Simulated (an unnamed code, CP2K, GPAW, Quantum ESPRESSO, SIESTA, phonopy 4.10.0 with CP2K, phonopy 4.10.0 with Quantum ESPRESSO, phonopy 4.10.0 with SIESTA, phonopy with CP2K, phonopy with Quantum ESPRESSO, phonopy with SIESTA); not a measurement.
# LiBe3 (Pm-3m): frozen phonons in the unit cell

Is this structure of LiBe3 (Pm-3m) stable at the zone centre, and do the programs agree?

Calculated with Quantum ESPRESSO 7.5; DFT PBEsol, plane waves, GBRV ultrasoft pseudopotentials (first level).

The structure was built from a prototype and need not be the compound's stable phase.

### Step 1. Starting point

Symmetry: Pm-3m, No. 221, cubic system. The conventional cell has a = 3.509 Å, b = 3.509 Å, c = 3.509 Å, α = 90.00°, β = 90.00°, γ = 90.00°. Li has 12 Be at 2.48 Å nearest. Be has 4 Li at 2.48 Å and 8 Be at 2.48 Å nearest. Farther neighbours are not listed.

### Step 2. A first look

A cheap run with smearing and empty bands tells whether the crystal has a gap, which sets the smearing width and the k meshes later on.

This step: DFT PBEsol, scalar-relativistic, plane waves, PAW; PAW set soft_1 (unnamed code).

input.yaml

```yaml
crystal:
  lattice:
    - [3.50882129, 0.0, 0.0]
    - [0.0, 3.50882129, 0.0]
    - [0.0, 0.0, 3.50882129]
  atoms:
    - { symbol: Li, position: [0.0, 0.0, 0.0] }
    - { symbol: Be, position: [0.0, 0.5, 0.5] }
    - { symbol: Be, position: [0.5, 0.0, 0.5] }
    - { symbol: Be, position: [0.5, 0.5, 0.0] }
kpoints:
  mp_grid: { grid: [6, 6, 6] }
hamiltonian:
  xc: pbesol
  pseudopotentials: { kind: paw, paw: { folder: soft_1 }, xc_functional: pbe }
scf:
  occupations: { method: gaussian, width: 0.1 }
output:
  forces: true
  stress: true
  eigenvalues: true
```

Launch:

```
dft run input.yaml --threads 4 --pin off --max-ram 9216MiB --backend cpu --events-out ev --progress --plain --runs-dir out
```

Then come: relaxing the cell, Quantum ESPRESSO PBEsol; displaced cells, Quantum ESPRESSO PBEsol (own cell); from forces to phonons, Quantum ESPRESSO PBEsol (own cell); displaced cells, GPAW LDA dzp; forces on displaced atoms, SIESTA PBEsol DZP; force constants by phonopy, SIESTA PBEsol DZP; side by side: Quantum ESPRESSO PBEsol GBRV ultrasoft 45 (own cell) and SIESTA PBEsol DZP; forces on displaced atoms, CP2K GFN1-xTB; force constants by phonopy, CP2K GFN1-xTB; side by side: Quantum ESPRESSO PBEsol GBRV ultrasoft 45 (own cell) and CP2K GFN1-xTB; the ladder. Settings of the main run: X PBEsol, P GBRV ultrasoft, cutoff 45 Ry, smearing width 0.00735 Ry, 12×12×12 k-mesh, own relaxed cell on, 1×1×1 supercell, displacement 0.01 Å, n displaced cells 2.

Q: Predict the highest and lowest optical mode, Quantum ESPRESSO PBEsol GBRV ultrasoft 45 (own cell); and highest optical zone-centre mode (first level).

With Quantum ESPRESSO PBEsol the optical modes of LiBe3 at the zone centre run from 457 to 654 cm⁻¹, so it is stable at Γ. In the first level's cell, SIESTA PBEsol DZP misses Quantum ESPRESSO PBEsol GBRV ultrasoft 45 by 4.5 %, and CP2K GFN1-xTB, the farthest, misses it by 18 % of its highest frequency (root mean square). SIESTA PBEsol DZP and CP2K GFN1-xTB stand 23 % apart by the same measure.

* highest and lowest optical mode, Quantum ESPRESSO PBEsol GBRV ultrasoft 45 (own cell): 654 and 457 cm⁻¹
* highest and lowest optical mode, SIESTA PBEsol DZP: 682 and 489 cm⁻¹
* highest and lowest optical mode, CP2K GFN1-xTB: 546 and 314 cm⁻¹
* highest optical zone-centre mode (no LO-TO term) (first level): 654.2 cm⁻¹

No phonons were obtained from GPAW LDA dzp. No row of the table has an imaginary mode at the zone centre; other wavevectors were not solved. Fitted and semiempirical models are trusted only near the systems that they were fitted to. These are harmonic frequencies at zero temperature: anharmonic shifts and linewidths and thermal expansion are left out. In a metal the frequencies hang on the k mesh and the smearing, most of all near Kohn anomalies. The runs are without spin polarisation, although the cell has an odd electron count or an open d or f shell, so a magnetic state was not tested. The unnamed code's run uses PAW files made for PBE under another functional. The structure is a hypothetical one, built on a prototype. The electrons are smeared by 0.0999611 and 0.1 eV in the forces, which acts like an electron temperature; in a metal or semimetal, modes can move by several per cent with it and with the k mesh.

Measured cost of this study's runs, whether or not they are used above (LiBe3, 4 atoms), on shared hosts:

| program | run | level | k-mesh | cutoff | basis | supercell | hardware | wall time |
| --- | --- | --- | --- | --- | --- | --- | --- | --- |
| unnamed code | SCF | PBEsol | 6×6×6 | 420 eV | – | – | 4 threads of Arm Neoverse V2 | 0.26 s |

[Host names and launcher messages were left out of these logs when they were recorded.]

[Logs are printed without paths, hosts, clocks, repeated set-up lines and the standing remarks that a program may print on its own settings, such as how far it seeks lower states.]

[Hosts, paths, dates, database ids (printed as entryN), source tags and the programs' standing remarks are cut or masked in the printed files.]
